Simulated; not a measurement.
## Simulated STM of 1T-VSe2, 3 layers, AB

Aim: Tersoff-Hamann images and vacuum spectra of 1T-VSe2, 3 layers, AB.

Calculated with an electronic-structure code; plane-wave DFT, PBE-D3(BJ), built-in PAW, in the first sound run; inputs show where later runs differ.

Most raw output is cut from this account.

## Step 1: The starting structure

The cell holds 9 atoms: 6 Se and 3 V. Cell: a = 3.330 Å, b = 3.330 Å, c = 64.375 Å, α = 90.0°, β = 90.0°, γ = 120.0°. Vacuum lies along c.

Structure file:

```cif
data_structure
_symmetry_space_group_name_H-M 'P 1'
_symmetry_Int_Tables_number 1
_cell_length_a 3.3300
_cell_length_b 3.3300
_cell_length_c 64.3753
_cell_angle_alpha 90.000
_cell_angle_beta 90.000
_cell_angle_gamma 120.000
_cell_volume 618.21
loop_
_atom_site_label
_atom_site_type_symbol
_atom_site_fract_x
_atom_site_fract_y
_atom_site_fract_z
_atom_site_occupancy
Se1 Se 0.66667 0.33333 0.37048 1
V2 V 0.00000 0.00000 0.39760 1
Se3 Se 0.33333 0.66667 0.42472 1
Se4 Se 0.00000 0.00000 0.47288 1
V5 V 0.33333 0.66667 0.50000 1
Se6 Se 0.66667 0.33333 0.52712 1
Se7 Se 0.66667 0.33333 0.57528 1
V8 V 0.00000 0.00000 0.60240 1
Se9 Se 0.33333 0.66667 0.62952 1
```

## Step 2: Relaxing the slab

The starting cell is a guess, so the in-plane lattice and the atoms are relaxed first, with the slab cut off from its images along the normal.

Contents of input.yaml:

```yaml
crystal:
  lattice:
    - [3.33, 0.0, 0.0]
    - [-1.665, 2.8838645946, 0.0]
    - [0.0, 0.0, 64.3753006658]
  atoms:
    - { symbol: Se, position: [0.6666666667, 0.3333333333, 0.3704837065] }
    - { symbol: V, position: [0.0, 0.0, 0.3976040994], spin: 1.0 }
    - { symbol: Se, position: [0.3333333333, 0.6666666667, 0.4247244922] }
    - { symbol: Se, position: [0.0, 0.0, 0.4728796071] }
    - { symbol: V, position: [0.3333333333, 0.6666666667, 0.5], spin: -1.0 }
    - { symbol: Se, position: [0.6666666667, 0.3333333333, 0.5271203929] }
    - { symbol: Se, position: [0.6666666667, 0.3333333333, 0.5752755078] }
    - { symbol: V, position: [0.0, 0.0, 0.6023959006], spin: 1.0 }
    - { symbol: Se, position: [0.3333333333, 0.6666666667, 0.6295162935] }
  periodic: [true, true, false]
magnetization:
  spin_polarized: true
kpoints:
  mp_grid: { grid: [10, 10, 1] }
hamiltonian:
  xc: pbe
  dispersion: d3bj
scf:
  occupations: { method: fermi_dirac, width: 0.05 }
  convergence: { dr2_threshold: 1.0e-09 }
relax:
  f_tol: 0.015
  max_steps: 90
  cell: {}
output:
  write_potential: true
  write_density: true
  volumetric_format: npy
```

Started as:

```console
$ dft run input.yaml --threads 4 --pin off --max-ram 12288MiB --backend cpu --events-out ev --progress --plain --runs-dir out
```

Run time: 5.7 min. Hardware: 4 threads of Arm Neoverse V2, shared host; peak memory 2 GiB; 22 min of CPU time.

The steps of the relaxation:

```csv
step,energy less that of the first step (eV),largest force component (eV/Å),volume (Å³)
1,0.0000,2.1069,618.21
2,-1.0581,0.1155,610.74
3,-1.0954,0.1327,602.56
4,-1.1021,0.0232,598.18
5,-1.1025,0.0022,599.84
6*,-1.1016,0.0022,599.84
```

Relaxation steps marked * repeat the geometry before them on a plane-wave basis chosen anew for their cell, so energy and pressure can jump there.

The run keeps the 6 symmetry operations that it works with, so distortions that break them were not tested.

```csv
cell as run,before,after,change
a (Å),3.330,3.280,-1.5 %
b (Å),3.330,3.280,-1.5 %
```

The atoms that moved most (Å, along periodic axes as changes of fractional coordinates times the final cell, across vacuum about the mean position):

```csv
atom,dx,dy,dz,length
Se1,0.000,0.000,0.392,0.392
Se6,0.000,0.000,-0.312,0.312
V2,0.000,0.000,0.242,0.242
Se9,0.000,0.000,-0.241,0.241
V5,0.000,0.000,-0.152,0.152
V8,0.000,0.000,-0.090,0.090
Se3,0.000,0.000,0.077,0.077
Se7,0.000,0.000,0.074,0.074
```

This step gave:

* energy at zero smearing: -41561.4348 eV
* total moment: 0.5217 μB

Site moment by atom:

```csv
atom,site moment (μB)
Se1,-0.025
V2,0.419
Se3,-0.020
Se4,0.021
V5,-0.357
Se6,0.022
Se7,-0.021
V8,0.427
Se9,-0.026
```

The lattice constant a goes from 3.330 to 3.280 Å.

## Step 3: Images and spectra

This step: plane-wave DFT, PBE-D3(BJ), built-in PAW; Tersoff-Hamann images.

In the Tersoff-Hamann model the current follows the density of the states between the Fermi level and the bias, at the tip's place. That density is a faint tail, so the mesh is dense, empty bands are added and converged tightly, and narrow windows give the spectrum.

The cell differs from the one that the last finished run ended in (c 64.375 → 33.042 Å).

Contents of input.yaml:

```yaml
crystal:
  lattice:
    - [3.2801317565, 0.0, 0.0]
    - [-1.6400658782, 2.8406774289, 0.0]
    - [0.0, 0.0, 33.0424601067]
  atoms:
    - { symbol: Se, position: [0.6666666667, 0.3333333333, 0.2572447685], spin: -0.02 }
    - { symbol: V, position: [0.0, 0.0, 0.3055270229], spin: 0.42 }
    - { symbol: Se, position: [0.3333333333, 0.6666666667, 0.3533827159], spin: -0.02 }
    - { symbol: Se, position: [0.0, 0.0, 0.4451501802], spin: 0.02 }
    - { symbol: V, position: [0.3333333333, 0.6666666667, 0.4931137159], spin: -0.36 }
    - { symbol: Se, position: [0.6666666667, 0.3333333333, 0.5410953366], spin: 0.02 }
    - { symbol: Se, position: [0.6666666667, 0.3333333333, 0.6466137744], spin: -0.02 }
    - { symbol: V, position: [0.0, 0.0, 0.6944724866], spin: 0.43 }
    - { symbol: Se, position: [0.3333333333, 0.6666666667, 0.7427552315], spin: -0.03 }
magnetization:
  spin_polarized: true
kpoints:
  mp_grid: { grid: [24, 24, 1] }
hamiltonian:
  xc: pbe
  dispersion: d3bj
scf:
  occupations: { method: fermi_dirac, width: 0.05 }
  convergence: { dr2_threshold: 1.0e-09 }
  n_extra_bands: 16
efield:
  axis: 3
  dipole_correction: true
  ramp_position: 0.97
  ramp_width: 0.06
output:
  band_densities:
    - { e_range: [-1.0, 0] }
    - { e_range: [-1.5, 0] }
    - { e_range: [-2.5, 0] }
    - { e_range: [0, 1.0] }
    - { e_range: [0, 1.5] }
    - { e_range: [0, 2.5] }
    - { e_range: [-3.0, -2.8] }
    - { e_range: [-2.8, -2.6] }
    - { e_range: [-2.6, -2.4] }
    - { e_range: [-2.4, -2.2] }
    - { e_range: [-2.2, -2.0] }
    - { e_range: [-2.0, -1.8] }
    - { e_range: [-1.8, -1.6] }
    - { e_range: [-1.6, -1.4] }
    - { e_range: [-1.4, -1.2] }
    - { e_range: [-1.2, -1.0] }
    - { e_range: [-1.0, -0.8] }
    - { e_range: [-0.8, -0.6] }
    - { e_range: [-0.6, -0.4] }
    - { e_range: [-0.4, -0.2] }
    - { e_range: [-0.2, 0.0] }
    - { e_range: [0.0, 0.2] }
    - { e_range: [0.2, 0.4] }
    - { e_range: [0.4, 0.6] }
    - { e_range: [0.6, 0.8] }
    - { e_range: [0.8, 1.0] }
    - { e_range: [1.0, 1.2] }
    - { e_range: [1.2, 1.4] }
    - { e_range: [1.4, 1.6] }
    - { e_range: [1.6, 1.8] }
    - { e_range: [1.8, 2.0] }
    - { e_range: [2.0, 2.2] }
    - { e_range: [2.2, 2.4] }
    - { e_range: [2.4, 2.6] }
    - { e_range: [2.6, 2.8] }
    - { e_range: [2.8, 3.0] }
  band_residual_tolerance: 0.0001
  dos: { projected: true, e_range: [-5, 4] }
  write_potential: true
  write_density: true
  volumetric_format: npy
```

The job ended after 5 min (4 threads; peak memory 3.2 GiB; 20 min of CPU time).

This step gave:

- energy at zero smearing: -41561.4431 eV
- total moment: 0.4931 μB
- work function, upper face: 4.969 eV
- dipole along the normal: 5.84e-4 e·Å
- decay constant at -1 V: 1.240 Å⁻¹
- decay constant at -1.5 V: 1.262 Å⁻¹
- decay constant at -2.5 V: 1.325 Å⁻¹
- decay constant at +1 V: 1.159 Å⁻¹
- decay constant at +1.5 V: 1.122 Å⁻¹
- decay constant at +2.5 V: 1.048 Å⁻¹

Tip height over the top atom over a1 and a2. Constant current at the density 1.185e-06 e/Å^3, sample bias +1 V.

Values in Å, 12 rows by 16 columns, each cell a mean:
```
4.985 4.986 4.990 4.994 4.998 5.002 5.005 5.006 5.006 5.005 5.001 4.997 4.992 4.989 4.986 4.984
4.988 4.991 4.995 4.999 5.004 5.006 5.009 5.010 5.008 5.005 5.001 4.997 4.992 4.989 4.987 4.987
4.993 4.996 5.001 5.005 5.009 5.011 5.011 5.011 5.008 5.005 5.001 4.997 4.993 4.991 4.990 4.991
4.999 5.002 5.006 5.009 5.012 5.013 5.013 5.011 5.008 5.005 5.001 4.998 4.996 4.994 4.995 4.996
5.003 5.006 5.009 5.011 5.012 5.013 5.011 5.010 5.007 5.005 5.002 5.000 4.998 4.999 4.999 5.001
5.005 5.007 5.009 5.009 5.010 5.009 5.009 5.007 5.005 5.004 5.003 5.002 5.002 5.002 5.003 5.004
5.005 5.005 5.005 5.005 5.005 5.005 5.005 5.004 5.004 5.004 5.004 5.004 5.004 5.004 5.004 5.004
5.001 5.001 5.001 5.001 5.001 5.001 5.001 5.002 5.003 5.004 5.004 5.004 5.004 5.003 5.002 5.001
4.995 4.995 4.995 4.995 4.995 4.997 4.999 5.000 5.002 5.004 5.004 5.004 5.002 5.000 4.999 4.997
4.990 4.989 4.989 4.990 4.993 4.995 4.998 5.000 5.003 5.004 5.003 5.002 5.000 4.997 4.994 4.992
4.985 4.985 4.986 4.989 4.992 4.995 4.999 5.002 5.004 5.004 5.002 5.000 4.997 4.993 4.989 4.987
4.984 4.984 4.987 4.990 4.994 4.998 5.002 5.004 5.004 5.004 5.001 4.998 4.994 4.990 4.986 4.984
```
Columns: a1 from 0 to 0.958; rows upwards: a2 from 0 to 0.958.

Tip height over the top atom over a1 and a2. Constant current at the density 1.331e-06 e/Å^3, sample bias +1 V, tip polarisation 0.4 along the up spin.

Values in Å, 12 rows by 16 columns, each cell a mean:
```
4.987 4.988 4.992 4.995 4.999 5.001 5.004 5.005 5.005 5.004 5.000 4.998 4.994 4.991 4.988 4.987
4.990 4.992 4.996 4.999 5.003 5.005 5.007 5.007 5.006 5.004 5.000 4.997 4.993 4.991 4.989 4.989
4.995 4.997 5.001 5.003 5.006 5.008 5.009 5.008 5.006 5.004 5.000 4.998 4.994 4.993 4.992 4.993
4.999 5.001 5.005 5.007 5.009 5.010 5.010 5.008 5.006 5.004 5.001 4.998 4.996 4.996 4.996 4.997
5.003 5.005 5.007 5.009 5.010 5.010 5.009 5.008 5.006 5.004 5.001 5.000 4.999 4.999 5.000 5.001
5.004 5.006 5.007 5.007 5.007 5.007 5.007 5.006 5.004 5.003 5.002 5.002 5.001 5.002 5.002 5.003
5.003 5.004 5.004 5.004 5.004 5.004 5.004 5.004 5.003 5.003 5.004 5.004 5.004 5.004 5.003 5.003
5.001 5.000 5.000 5.000 5.000 5.000 5.001 5.002 5.003 5.004 5.004 5.004 5.004 5.003 5.002 5.001
4.996 4.996 4.995 4.996 4.996 4.997 4.999 5.001 5.002 5.004 5.004 5.004 5.002 5.001 4.999 4.997
4.992 4.991 4.991 4.992 4.994 4.996 4.999 5.001 5.003 5.004 5.003 5.002 5.000 4.998 4.995 4.993
4.988 4.988 4.989 4.991 4.994 4.996 4.999 5.002 5.003 5.003 5.002 5.000 4.997 4.995 4.992 4.990
4.987 4.987 4.989 4.992 4.995 4.998 5.001 5.003 5.004 5.003 5.001 4.999 4.995 4.992 4.989 4.987
```
Columns: a1 from 0 to 0.958; rows upwards: a2 from 0 to 0.958.

Tip height over the top atom over a1 and a2. Constant current at the density 6.546e-05 e/Å^3, sample bias -1 V, tip polarisation 0.4 along the up spin.

Ten even steps from '_' (2.81 Å) to '@' (3.14 Å):
```
____..::--==++++**############**++++==--::..____
__..::--==++****####%%%%%%####****++==--::..____
..::--==++**####%%%%%%%%%%%%####**++==--::......
::--==++**####%%%%@@@@@@%%%%####**++==--::......
--==++**####%%%%@@@@@@@@%%%%####**++==--::::::::
==++**####%%@@@@@@@@@@@@@@%%####**++==--::::::--
++++**##%%%%@@@@@@@@@@@@%%%%##**++++==--------==
++**##%%%%@@@@@@@@@@@@@@%%%%##**++====------====
**####%%@@@@@@@@@@@@@@@@%%####**++====----====++
**##%%%%@@@@@@@@@@@@@@%%%%##**++++====--====++++
**##%%%%@@@@@@@@@@@@%%%%##****++============++**
**##%%%%%%%%@@%%%%%%%%##****++++==========++++**
**####%%%%%%%%%%%%####****++++============++++**
**##################****++++======--======++++**
******########******++++++======----======++++++
++++**********++++++++========------========++++
++++++++++++++++============--------============
================================================
----------------------================----------
::::::::::::::------==================------::::
..........::::----======++++++++======----::::..
______....::::--====++++++++++++++====--::::....
______....::--====++++********++++====--::....__
______..::--==++++**************++++==--::..____
```
Columns: a1 from 0 to 0.958; rows upwards: a2 from 0 to 0.958.

Tip height over the top atom over a1 and a2. Constant current at the density 4.661e-07 e/Å^3, sample bias -1 V, tip polarisation 0.4 along the up spin.

Ten even steps from '_' (4.975 Å) to '@' (5.027 Å):
```
______..::--====++************++====--::..______
____..::--==++++**##########**++++==--::..______
__..::--==++++**####%%%%####**++++==--::..______
..::--==++++**##%%%%%%%%%%##**++++==--::....__..
::--==++++**##%%%%@@@@%%%%##**++++==--::........
--==++++**##%%@@@@@@@@@@%%##**++++==--::::..::::
====++**##%%@@@@@@@@@@@@%%##**++====--::::::::--
==++**##%%%%@@@@@@@@@@%%%%##**++====----::----==
++**####%%@@@@@@@@@@@@%%####**++====--------====
++**##%%%%@@@@@@@@@@%%%%##**++++====------====++
****##%%%%%%@@@@%%%%%%##****++++============++++
****####%%%%%%%%%%####****++++==============++++
****################****++++================++++
++******************++++++==================++++
++++++++++++++++++++++++====================++++
====++++++++++==================================
================================================
----------------------==================--------
::::::::::::::::------================------::::
............::::::----==============----::::::..
________......::----================----::......
__________..::::--====++++++++++====--::::..____
________....::--====++++++++++++====--::....____
________..::--====++++******++++====--::..______
```
Columns: a1 from 0 to 0.958; rows upwards: a2 from 0 to 0.958.

Density over a1 and a2. Constant height 5 Å over the top atom, sample bias -1.5 V, tip polarisation 0.4 along the up spin.

Ten even steps from '0' (6.62 × 1e-7 e/Å³) to '9' (7.52 × 1e-7 e/Å³):
```
000122345566665543221000
001123456677766543211000
011234567777776543211000
122345678888876543221101
223456788998876543221111
234567899999876543221112
345678999999876543222222
456788999998876543322233
456789999998765443322334
567789999987765443333344
567788998877655433333345
567788888776554433333445
566777777665544333333445
556666666555443333333445
455555555444433333333444
444444444443333333333344
333333333333333333333333
222222223333333333333332
221122222233333333332222
111111122233333333322211
000011122333444433322111
000001123344444443321100
000011223445555443221100
000012234455555443221000
```
Columns: a1 from 0 to 0.958; rows upwards: a2 from 0 to 0.958.

Table of local density of states 4 A over the top atom by energy, zero at the Fermi level; values in e/(Å³ eV):

```csv
energy (eV),mean over the cell,over Se (atom 9),over V (atom 8)
-2.90,1.8e-6,2.6e-6,1.5e-6
-2.70,3.3e-6,6.5e-6,1.7e-6
-2.50,2.9e-6,5.1e-6,1.7e-6
-2.30,2.3e-6,4.1e-6,1.2e-6
-2.10,4.1e-6,6.5e-6,2.6e-6
-1.90,7.3e-6,9.5e-6,6.0e-6
-1.70,7.8e-6,9.6e-6,6.8e-6
-1.50,7.7e-6,9.5e-6,6.6e-6
-1.30,4.4e-6,5.4e-6,3.7e-6
-1.10,8.2e-6,9.5e-6,7.4e-6
-0.90,4.9e-6,5.8e-6,4.3e-6
-0.70,2.4e-6,2.9e-6,2.1e-6
-0.50,2.3e-6,2.8e-6,1.9e-6
-0.30,1.1e-5,1.3e-5,9.9e-6
-0.10,4.6e-6,5.8e-6,3.6e-6
0.10,5.3e-6,6.6e-6,4.2e-6
0.30,9.2e-6,1.1e-5,7.9e-6
0.50,2.4e-6,3.2e-6,1.5e-6
0.70,1.8e-5,1.9e-5,1.7e-5
0.90,2.6e-5,2.6e-5,2.5e-5
1.10,3.7e-5,3.7e-5,3.7e-5
1.30,1.3e-5,1.3e-5,1.3e-5
1.50,1.4e-5,1.4e-5,1.5e-5
1.70,8.5e-7,5.0e-7,7.4e-7
1.90,7.9e-6,6.8e-6,6.3e-6
2.10,4.1e-5,4.0e-5,3.9e-5
2.30,6.6e-5,6.5e-5,6.4e-5
2.50,5.8e-5,5.7e-5,5.8e-5
2.70,6.7e-5,6.8e-5,6.8e-5
2.90,7.4e-5,8.0e-5,7.6e-5
```

The spin polarisation of the vacuum states at 4 A by energy, zero at the Fermi level:

```csv
energy (eV),mean over the cell,over Se (atom 9),over V (atom 8)
-2.90,-0.0946,-0.0397,-0.145
-2.70,-0.0791,-0.0731,-0.0947
-2.50,-0.0845,-0.0691,-0.119
-2.30,0.0102,0.0322,-0.0470
-2.10,0.0869,0.0550,0.141
-1.90,0.0864,0.0712,0.0998
-1.70,0.146,0.133,0.159
-1.50,-0.228,-0.210,-0.248
-1.30,0.101,0.112,0.0927
-1.10,0.123,0.119,0.126
-0.90,0.0148,0.0348,-0.00753
-0.70,0.265,0.285,0.234
-0.50,0.345,0.308,0.401
-0.30,0.406,0.393,0.427
-0.10,0.184,0.177,0.228
0.10,-0.576,-0.481,-0.690
0.30,-0.840,-0.787,-0.901
0.50,0.152,0.0707,0.224
0.70,0.882,0.838,0.920
0.90,0.419,0.394,0.471
1.10,-0.540,-0.568,-0.512
1.30,-0.726,-0.735,-0.719
1.50,-0.883,-0.882,-0.887
1.70,-0.423,-0.310,-0.582
1.90,0.678,0.705,0.679
2.10,0.273,0.294,0.280
2.30,0.142,0.152,0.167
2.50,-0.258,-0.252,-0.255
2.70,0.0465,0.0622,0.0514
2.90,0.0360,0.0765,0.0450
```

States from -1.5 to 0 eV. Table of planar mean of the window's density by height over the top atom:

```csv
height over the top atom (Å),planar mean of the window's density (e/Å³)
1.50,0.00386
1.75,0.00210
2.00,0.00114
2.25,6.2e-4
2.50,3.4e-4
2.75,1.8e-4
3.00,1.0e-4
3.25,5.4e-5
3.50,2.9e-5
3.75,1.5e-5
4.00,8.2e-6
4.25,4.4e-6
4.50,2.3e-6
4.75,1.2e-6
5.00,6.4e-7
5.25,3.4e-7
5.50,1.8e-7
5.75,9.6e-8
6.00,5.1e-8
6.25,2.7e-8
6.50,1.4e-8
6.75,7.7e-9
7.00,4.1e-9
```

Projected DOS per atom over height of the atomic layer and energy from the Fermi level. Layers: Se V Se Se V Se Se V Se from below.

Ten even steps from '0' (0.00 states/eV) to '9' (3.47 states/eV), each cell a mean:
```
000000000
131131131
252242252
131131121
020020131
030030030
171181171
191191191
030030030
040040040
040040040
010010010
111111111
111111111
222223323
334343333
333322223
221112222
212212322
111112111
101101111
414414414
```
Columns: height of the atomic layer (Å) from 8.5 to 24.5 (not evenly spaced); rows upwards: energy from the Fermi level (eV) from -4.97 to 3.92.

Spin density in the ca plane at fractional y = 0.000, with atoms of V and Se within 0.2 Å of it.

Ten even steps from '0' (-0.03 e/Å³) to '9' (0.48 e/Å³), each cell a mean:
```
00000000000000000000001376310000000000000000
00000000000000000000000122100000000000000000
00000000000000000000000000000000000000000000
00000000000000000000000000000000000000000000
00000000000000000000000000000000000000000000
00000000000000000000000000000000000000000000
00000000000000000000000111000000000000000000
00000000000000000000001244210000000000000000
00000000000000000000002598410000000000000000
```
Columns run along c (16.0 Å, from fractional 0.04 to 0.52 of the cell), rows up along a (3.3 Å). Atoms in or near the plane, at fractional coordinates: V at (0.31, 0.00), Se at (0.45, 0.00).

[end of part 1 of 2]

[Logs are printed without paths, hosts, clocks, repeated set-up lines and the standing remarks that a program may print on its own settings, such as how far it seeks lower states.]

[Hosts, paths, dates, database ids (printed as entryN), source tags and the programs' standing remarks are cut or masked in the printed files.]
